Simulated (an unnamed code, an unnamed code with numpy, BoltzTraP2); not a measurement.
# LuP (invented, zincblende type): band edges, effective masses and transport, part 2 of 3

How do electrons and holes move in LuP (invented, zincblende type)? Find the band edges, their curvature and the transport coefficients against doping.

unnamed code; DFT LDA, scalar-relativistic, plane waves, PAW.

So far, gap on the ground-state mesh (eV): step 2 (a first look on a coarse mesh) 1.59; step 3 (relaxing cell and atoms, k-mesh 6×6×6) 1.46; step 4 (relaxing cell and atoms, k-mesh 8×8×8, smearing width 0.02 eV) 1.45. The relaxed cell has a = 6.027 Å (conventional setting).

### Step 6. Band mesh and path

Transport needs the bands over the whole zone. They are solved at fixed density on 20×20×20 points, with empty bands.

The input, input.yaml:

```yaml
crystal:
  lattice:
    - [0.0, 3.0133163475, 3.0133163475]
    - [3.0133163475, 0.0, 3.0133163475]
    - [3.0133163475, 3.0133163475, 0.0]
  atoms:
    - { symbol: Lu, position: [0.0, 0.0, 0.0] }
    - { symbol: P, position: [0.75, 0.75, 0.75] }
kpoints:
  mp_grid: { grid: [8, 8, 8] }
  band_path:
    path:
      - [[0.0, 0.0, 0.0], [-0.5, -0.5, 0.0], [-0.375, -0.375, 0.25]]
      - [[-0.375, 0.0, 0.375], [0.0, 0.0, 0.0], [0.0, 0.0, 0.5], [-0.5, -0.25, 0.25], [-0.5, -0.5, 0.0]]
    npoints: 8
hamiltonian:
  xc: lda
scf:
  occupations: { method: gaussian, width: 0.01 }
  n_extra_bands: 8
output:
  eigenvalues: true
  boltztrap: { nscf_kmesh: [20, 20, 20] }
checkpoint:
  read: start.run
  write: ck
  compress: false
  write_wavefunctions: false
  write_every: 100000
```

The run is started by

```bash
$ dft run input.yaml --threads 2 --pin off --max-ram 5120MiB --backend cpu --events-out ev --progress --plain --runs-dir out
```

Numbers of over 12 decimals in the logs are rounded to 6 here.

Output:

```text
[...]
Crystal: 2 atoms, lattice volume = 54.722 Å³
Basis set: ecut = 420 eV, 1067 PW (Γ)
Bands: 23, of which v1, the nominal top of the filled ones, is band 15 counted from 1 (14 counted from 0)
Symmetry: 24 space group operations
[...]
k-points: 29 of 512 (time reversal used)
[...]
Stability of the state it starts from, as read at its close in the unpolarized treatment: not read negative (Ritz values of 1 − χ₀K, real part plus size of imaginary part, from 1.0 to 2.4, by its mixing steps under the symmetry group of the SCF that read it)
[...]
SCF iter   1: F=—  HF=-15220.858240 eV  |F-HF|=—  |Δ(HF+E_count)|=         —  Δρ=6.04e-7  dr2=6.15e-11  ethr=2.41e-8  ⟨swp⟩=5.0  Hψ=7042  notcnv=0
eigensolver tolerance schedule: the retry pair's looser diagonalisation over-reported the residual by 117494.71 of it (diagonalisation noise at 10.44 of the residual, at the tolerance the schedule requests for it); recorded, not acted on — ethr = c·dr2/N_el stays at c = 1.0e-1
[...]
SCF iter   2: F=-15220.858242 eV  HF=-15220.858242 eV  |F-HF|=1.09e-10  |Δ(HF+E_count)|=   2.13e-6  Δρ=4.25e-7  dr2=7.28e-11  ethr=1.00e-12  ⟨swp⟩=8.4  Hψ=3869  notcnv=0
SCF 1 converged in 2 iterations: F = -15220.858242 eV  dr2 = 7.28e-11
[...]
NSCF: frozen V_eff on 50 k-points
[...]
SCF converged after 2 iterations
Free energy (F): -15220.858242 eV
[...]
Internal energy: -15220.858242 eV  (E = F + TS)
E sigma→0 (E₀):  -15220.858242 eV
Fermi energy:    8.295251 eV
[...]
--- Band table (eV; the first three rows and the last of 29) ---
  k-point 0: bands = [... 11 lower, 3.8504, 6.7152, 6.7152, 6.7152, 10.6703, 11.2789, 11.2789, 15.2328, ... 4 higher]
  k-point 1: bands = [... 11 lower, 3.8505, 6.3666, 6.7784, 6.7784, 11.1600, 11.1600, 11.2903, 14.7450, ... 4 higher]
  k-point 2: bands = [... 11 lower, 3.8525, 5.7831, 6.9113, 6.9113, 11.0869, 11.0869, 12.2485, 13.6396, ... 4 higher]
  k-point 28: bands = [... 11 lower, 3.8597, 5.9677, 6.0178, 7.4752, 9.1804, 11.1202, 12.1678, 12.9451, ... 4 higher]
```

Run time: 15 s. Hardware: 2 threads of Arm Neoverse V1, shared host; peak memory 0.4 GiB; 29 s of CPU time.

Electronic bands along the path, in eV, zero at the Fermi level of the run; v1 is the highest filled band, c1 the lowest empty one:

| point | v4 | v3 | v2 | v1 | c1 | c2 | c3 | c4 |
| --- | --- | --- | --- | --- | --- | --- | --- | --- |
| Γ | -4.45 | -1.58 | -1.58 | -1.58 | 2.38 | 2.98 | 2.98 | 6.94 |
| halfway | -4.44 | -2.75 | -1.23 | -1.23 | 1.52 | 3.60 | 4.84 | 5.56 |
| X | -4.43 | -3.32 | -0.72 | -0.72 | 0.72 | 2.48 | 4.37 | 4.37 |
| halfway | -4.44 | -3.18 | -1.03 | -0.76 | 0.78 | 2.62 | 3.91 | 4.71 |
| U | -4.44 | -2.83 | -1.67 | -0.86 | 1.03 | 2.99 | 3.36 | 5.33 |
| jump to K | -4.44 | -2.83 | -1.67 | -0.86 | 1.03 | 2.99 | 3.36 | 5.33 |
| halfway | -4.44 | -2.61 | -1.54 | -1.27 | 2.35 | 3.20 | 3.84 | 5.34 |
| Γ | -4.45 | -1.58 | -1.58 | -1.58 | 2.38 | 2.98 | 2.98 | 6.94 |
| halfway | -4.44 | -2.51 | -1.38 | -1.38 | 2.79 | 2.79 | 3.95 | 5.34 |
| L | -4.44 | -3.01 | -1.26 | -1.26 | 2.87 | 3.45 | 3.45 | 4.83 |
| halfway | -4.45 | -2.71 | -1.83 | -1.04 | 1.78 | 2.98 | 3.46 | 5.41 |
| W | -4.44 | -2.33 | -2.28 | -0.82 | 0.89 | 2.83 | 3.87 | 4.65 |
| halfway | -4.43 | -3.05 | -1.30 | -0.77 | 0.81 | 2.68 | 3.98 | 4.50 |
| X | -4.43 | -3.32 | -0.72 | -0.72 | 0.72 | 2.48 | 4.37 | 4.37 |

The path shows a direct gap of 1.45 eV (valence top at X, conduction bottom at X).

### Step 7. Curvature at the band edges

Central differences along 13 directions give the curvature at each extremum. Two step lengths are used, which the caption names.

input.yaml, the sections that differ from step 6:

```yaml
kpoints:
  mp_grid: { grid: [8, 8, 8] }
output:
  eigenvalues: true
  eigenstates:
    kpoints:
      - [0.0, -0.5, -0.5]
      - [0.0, -0.496163326, -0.496163326]
      - [0.003836674, -0.5, -0.496163326]
      - [0.003836674, -0.496163326, -0.5]
      - [0.002712938, -0.497287062, -0.494574124]
      - [-0.002712938, -0.497287062, -0.5]
      - [0.002712938, -0.494574124, -0.497287062]
      - [-0.002712938, -0.5, -0.497287062]
      [... 98 more points cut here ...]
# crystal, hamiltonian, scf, checkpoint: as in step 6
```

Output:

```text
[...]
Crystal: 2 atoms, lattice volume = 54.722 Å³
Basis set: ecut = 420 eV, 1067 PW (Γ)
Bands: 23, of which v1, the nominal top of the filled ones, is band 15 counted from 1 (14 counted from 0)
Symmetry: 24 space group operations
[...]
k-points: 29 of 512 (time reversal used)
[...]
SCF iter   2: F=-15220.858242 eV  HF=-15220.858242 eV  |F-HF|=1.09e-10  |Δ(HF+E_count)|=   2.13e-6  Δρ=4.25e-7  dr2=7.28e-11  ethr=1.00e-12  ⟨swp⟩=8.4  Hψ=3869  notcnv=0
SCF 1 converged in 2 iterations: F = -15220.858242 eV  dr2 = 7.28e-11
[...]
SCF converged after 2 iterations
Free energy (F): -15220.858242 eV
[...]
Internal energy: -15220.858242 eV  (E = F + TS)
E sigma→0 (E₀):  -15220.858242 eV
Fermi energy:    8.295251 eV
[...]
--- Band table (eV; the first three rows and the last of 29) ---
  k-point 0: bands = [... 11 lower, 3.8504, 6.7152, 6.7152, 6.7152, 10.6703, 11.2789, 11.2789, 15.2328, ... 4 higher]
  k-point 1: bands = [... 11 lower, 3.8505, 6.3666, 6.7784, 6.7784, 11.1600, 11.1600, 11.2903, 14.7450, ... 4 higher]
  k-point 2: bands = [... 11 lower, 3.8525, 5.7831, 6.9113, 6.9113, 11.0869, 11.0869, 12.2485, 13.6396, ... 4 higher]
  k-point 28: bands = [... 11 lower, 3.8597, 5.9677, 6.0178, 7.4752, 9.1804, 11.1202, 12.1678, 12.9451, ... 4 higher]
```

Wall time 7.4 s (2 threads); peak memory 0.33 GiB; 14 s of CPU time.

Numbers from this step:

```
gap                             : 1.448 eV
least direct gap at the extrema : 1.448 eV
```

Principal masses from central differences at 0.008 and 0.03 1/Å; none where several bands meet, where no mass tensor could be fitted or where the gap at the point is too small for a parabola. Band extrema:

| band | point | k1 | k2 | k3 | valleys in the zone | degeneracy | E - E_VBM (eV) | direct gap there (eV) | m1 (m_e) | m2 (m_e) | m3 (m_e) | DOS mass of one valley (m_e) | conductivity mass (m_e) | non-parabolicity (1/eV) |
| --- | --- | --- | --- | --- | --- | --- | --- | --- | --- | --- | --- | --- | --- | --- |
| conduction | X | 0 | -0.5 | -0.5 | 3 | 1 | 1.448 | 1.448 | 2.44 | 2.44 | 2.49 | 2.46 | 2.46 | - |
| valence | X | 0 | -0.5 | -0.5 | 3 | 2 | 0 | 1.448 | - | - | - | - | - | - |

Cartesian directions of the cell. Directional masses, by row:

| band | point | branch from the edge | offset from the edge (eV) | m along 100 (m_e) | m along 010 (m_e) | m along 001 (m_e) | m along 110 (m_e) | m along 101 (m_e) | m along 011 (m_e) | m along 111 (m_e) |
| --- | --- | --- | --- | --- | --- | --- | --- | --- | --- | --- |
| conduction | X | 1 | 0 | 2.56 | 2.47 | 2.47 | 2.45 | 2.45 | 2.45 | 2.43 |
| valence | X | 1 | 0 | 1.34 | 4.05 | 4.05 | 2.02 | 2.02 | 3.22 | 2.19 |
| valence | X | 2 | 0 | 1.34 | 0.369 | 0.369 | 0.578 | 0.578 | 0.377 | 0.496 |

Band alignment, in eV, zero at the valence-band maximum:

|  | energy (eV) |
| --- | --- |
| conduction X | 1.45 |
| valence X | 0.00 |
| valence X | 0.00 |

The refined gap is 1.448 eV, within a few meV of the value on the ground-state mesh. Spin–orbit coupling is left out, and with these heavy atoms it can move the edges and change the masses.

### Step 8. Transport from the interpolated bands

The bands are interpolated by star functions and summed on a fine mesh. With rigid bands and one relaxation time τ, the Seebeck coefficient is free of τ and the conductivities scale with it.

This step: DFT LDA, scalar-relativistic, plane waves, PAW (unnamed code with numpy post-processing).

This step gave:

```yaml
hole_density_of_states_mass_at_300_k: 6.68 m_e, all valleys
electron_density_of_states_mass_at_300_k: 4.04 m_e, all valleys; rough where light
gap_used: 1.448 eV
```

Rigid bands, constant relaxation time; rows that the mesh does not resolve are left out; x, y and z agree. Transport, by row, the first 40 of 48 rows:

| T (K) | doping (cm^-3, + holes) | mu - E_VBM (eV) | S x (uV/K) | sigma/tau x (1/(Ω m s)) | kappa_e/tau x (W/(m K s)) | S² sigma/tau x (W/(m K² s)) | R_H, B along z (cm³/C) | Lorenz number (1e-8 V²/K²) | conductivity mass (m_e) | minority/majority carriers | mean S with tau ~ 1/DOS (uV/K) |
| --- | --- | --- | --- | --- | --- | --- | --- | --- | --- | --- | --- |
| 300 | -1.00e21 | 1.539 | -110.1 | 2.16e19 | 1.43e14 | 2.62e11 | -0.00474 | 2.21 | 1.3 | 6.00e-27 | -82.2 |
| 300 | -3.00e20 | 1.474 | -194.5 | 5.85e18 | 3.62e13 | 2.21e11 | -0.0172 | 2.06 | 1.44 | 2.50e-25 | -163.2 |
| 300 | -1.00e20 | 1.435 | -284.1 | 1.87e18 | 1.12e13 | 1.51e11 | -0.053 | 1.99 | 1.5 | 3.40e-24 | -250.8 |
| 300 | -3.00e19 | 1.4 | -386.2 | 5.53e17 | 3.26e12 | 8.24e10 | -0.178 | 1.97 | 1.53 | 4.30e-23 | -351.7 |
| 300 | -1.00e19 | 1.371 | -480.4 | 1.83e17 | 1.08e12 | 4.23e10 | -0.537 | 1.96 | 1.54 | 4.00e-22 | -445.5 |
| 300 | -3.00e18 | 1.339 | -583.9 | 5.49e16 | 3.22e11 | 1.87e10 | -1.79 | 1.96 | 1.54 | 4.50e-21 | -549 |
| 300 | -1.00e18 | 1.311 | -678.6 | 1.83e16 | 1.07e11 | 8.43e9 | -5.37 | 1.96 | 1.54 | 4.10e-20 | -643.6 |
| 300 | -1.00e17 | 1.251 | -877 | 1.83e15 | 1.07e10 | 1.41e9 | -53.7 | 1.95 | 1.54 | 4.10e-18 | -842 |
| 300 | 1.00e17 | 0.2165 | 939.3 | 1.36e15 | 7.50e9 | 1.20e9 | 97 | 1.84 | 2.08 | 4.10e-18 | 873.4 |
| 300 | 1.00e18 | 0.1569 | 740.9 | 1.36e16 | 7.50e10 | 7.45e9 | 9.7 | 1.84 | 2.08 | 4.10e-20 | 675.1 |
| 300 | 3.00e18 | 0.1285 | 646.3 | 4.07e16 | 2.25e11 | 1.70e10 | 3.23 | 1.84 | 2.08 | 4.60e-21 | 580.5 |
| 300 | 1.00e19 | 0.0972 | 542.7 | 1.36e17 | 7.50e11 | 3.99e10 | 0.97 | 1.84 | 2.08 | 4.10e-22 | 476.9 |
| 300 | 3.00e19 | 0.0685 | 448.5 | 4.06e17 | 2.25e12 | 8.17e10 | 0.323 | 1.85 | 2.08 | 4.50e-23 | 383 |
| 300 | 1.00e20 | 0.0361 | 346.6 | 1.34e18 | 7.49e12 | 1.62e11 | 0.0971 | 1.86 | 2.1 | 3.80e-24 | 281.6 |
| 300 | 3.00e20 | 0.0042 | 256.8 | 3.97e18 | 2.24e13 | 2.62e11 | 0.0325 | 1.88 | 2.13 | 3.70e-25 | 193.4 |
| 300 | 1.00e21 | -0.0381 | 167.7 | 1.26e19 | 7.27e13 | 3.53e11 | 0.00981 | 1.93 | 2.24 | 2.20e-26 | 110.7 |
| 600 | -1.00e21 | 1.519 | -174.4 | 2.27e19 | 2.56e14 | 6.91e11 | -0.00444 | 1.88 | 1.24 | 2.50e-13 | -152.1 |
| 600 | -3.00e20 | 1.431 | -272.5 | 6.49e18 | 7.21e13 | 4.82e11 | -0.0155 | 1.85 | 1.3 | 4.60e-12 | -242.4 |
| 600 | -1.00e20 | 1.366 | -365.6 | 2.13e18 | 2.35e13 | 2.84e11 | -0.0474 | 1.84 | 1.33 | 4.80e-11 | -333.4 |
| 600 | -3.00e19 | 1.301 | -468.8 | 6.34e17 | 6.98e12 | 1.39e11 | -0.159 | 1.84 | 1.33 | 5.60e-10 | -435.9 |
| 600 | -1.00e19 | 1.244 | -563.3 | 2.11e17 | 2.32e12 | 6.69e10 | -0.477 | 1.83 | 1.34 | 5.10e-9 | -530.2 |
| 600 | -3.00e18 | 1.181 | -667 | 6.32e16 | 6.96e11 | 2.81e10 | -1.59 | 1.83 | 1.34 | 5.70e-8 | -633.8 |
| 600 | -1.00e18 | 1.124 | -761.6 | 2.11e16 | 2.32e11 | 1.22e10 | -4.77 | 1.83 | 1.34 | 5.20e-7 | -728.5 |
| 600 | -1.00e17 | 1.005 | -960 | 2.11e15 | 2.35e10 | 1.94e9 | -47.7 | 1.86 | 1.34 | 5.20e-5 | -926.9 |
| 600 | 1.00e17 | 0.4949 | 1030 | 1.14e15 | 1.08e10 | 1.21e9 | 103 | 1.58 | 2.47 | 5.20e-5 | 980.1 |
| 600 | 1.00e18 | 0.3758 | 832.1 | 1.14e16 | 1.03e11 | 7.89e9 | 10.3 | 1.51 | 2.47 | 5.20e-7 | 782.5 |
| 600 | 3.00e18 | 0.319 | 737.4 | 3.42e16 | 3.09e11 | 1.86e10 | 3.42 | 1.51 | 2.47 | 5.70e-8 | 687.8 |
| 600 | 1.00e19 | 0.2566 | 633.7 | 1.14e17 | 1.03e12 | 4.57e10 | 1.03 | 1.51 | 2.47 | 5.10e-9 | 584.2 |
| 600 | 3.00e19 | 0.1996 | 539.2 | 3.41e17 | 3.09e12 | 9.92e10 | 0.343 | 1.51 | 2.48 | 5.70e-10 | 489.8 |
| 600 | 1.00e20 | 0.1366 | 435.9 | 1.14e18 | 1.03e13 | 2.16e11 | 0.103 | 1.51 | 2.48 | 5.10e-11 | 387 |
| 600 | 3.00e20 | 0.0777 | 342.4 | 3.38e18 | 3.07e13 | 3.96e11 | 0.0343 | 1.52 | 2.5 | 5.40e-12 | 295.2 |
| 600 | 1.00e21 | 0.0081 | 242.3 | 1.10e19 | 1.01e14 | 6.44e11 | 0.0104 | 1.53 | 2.57 | 4.20e-13 | 200.8 |
| 900 | -1.00e21 | 1.487 | -209.6 | 2.34e19 | 3.51e14 | 1.03e12 | -0.00418 | 1.67 | 1.2 | 1.30e-8 | -196.7 |
| 900 | -3.00e20 | 1.371 | -311.9 | 6.84e18 | 1.01e14 | 6.65e11 | -0.0144 | 1.64 | 1.24 | 1.90e-7 | -292.9 |
| 900 | -1.00e20 | 1.28 | -406.1 | 2.26e18 | 3.33e13 | 3.73e11 | -0.0437 | 1.64 | 1.25 | 1.90e-6 | -385.3 |
| 900 | -3.00e19 | 1.184 | -509.7 | 6.76e17 | 9.96e12 | 1.76e11 | -0.146 | 1.64 | 1.25 | 2.20e-5 | -488.2 |
| 900 | -1.00e19 | 1.098 | -604.1 | 2.25e17 | 3.38e12 | 8.22e10 | -0.439 | 1.67 | 1.25 | 2.00e-4 | -582.6 |
| 900 | -3.00e18 | 1.004 | -705.9 | 6.77e16 | 1.24e12 | 3.37e10 | -1.46 | 2.03 | 1.25 | 0.0022 | -685.6 |
| 900 | -1.00e18 | 0.9206 | -784.1 | 2.31e16 | 1.04e12 | 1.42e10 | -4.19 | 5.01 | 1.24 | 0.019 | -774 |
| 900 | -1.00e17 | 0.7938 | -574.7 | 5.47e15 | 3.06e12 | 1.81e9 | -11.1 | 62.1 | - | 0.5 | -788.9 |

Mean of the diagonal. Table of Seebeck coefficient by p-type doping:

| p-type doping (cm^-3) | 300 K (μV/K) | 600 K (μV/K) | 900 K (μV/K) |
| --- | --- | --- | --- |
| 1.0e17 | 939 | 1030 | -46.1 |
| 1.0e18 | 741 | 832 | 791 |
| 3.0e18 | 646 | 737 | 769 |
| 1.0e19 | 543 | 634 | 674 |
| 3.0e19 | 448 | 539 | 580 |
| 1.0e20 | 347 | 436 | 477 |
| 3.0e20 | 257 | 342 | 383 |
| 1.0e21 | 168 | 242 | 280 |

Density of states against energy, zero at the valence-band maximum; read off at these points:

| energy (eV) | density of states (states/eV/cell) |
| --- | --- |
| -1.40 | 0.964 |
| -1.20 | 1.27 |
| -1.00 | 1.68 |
| -0.80 | 3.37 |
| -0.68 | 5.52 |
| -0.60 | 3.88 |
| -0.52 | 4.42 |
| -0.40 | 3.97 |
| -0.20 | 3.58 |
| 0.00 | 0.174 |
| 0.20 | 0 |
| 0.40 | 0 |
| 0.60 | 0 |
| 0.80 | 0 |
| 1.00 | 0 |
| 1.20 | 0 |
| 1.40 | 0 |
| 1.60 | 1.06 |
| 1.80 | 1.04 |
| 2.00 | 1.02 |
| 2.20 | 0.894 |
| 2.40 | 0.943 |
| 2.60 | 0.914 |
| 2.80 | 0.952 |

Settings: bands on 20×20×20 points, 1607 star functions (5 a point), sums on 120×120×120; no shift of the gap.

The thermal density-of-states mass of electrons, 4.0 mₑ, differs from 5.1 mₑ from the curvature and the valley count: the parabola holds only over less than kT, as along a flat, narrow band, or the sum near the edge is coarse.

[end of part 2 of 3]

[Launcher and loader lines and one remark on files are left out of these logs.]

[Logs are printed without paths, hosts, clocks, repeated set-up lines and the standing remarks that a program may print on its own settings, such as how far it seeks lower states.]

[Hosts, paths, dates, database ids (printed as entryN), source tags and the programs' standing remarks are cut or masked in the printed files.]
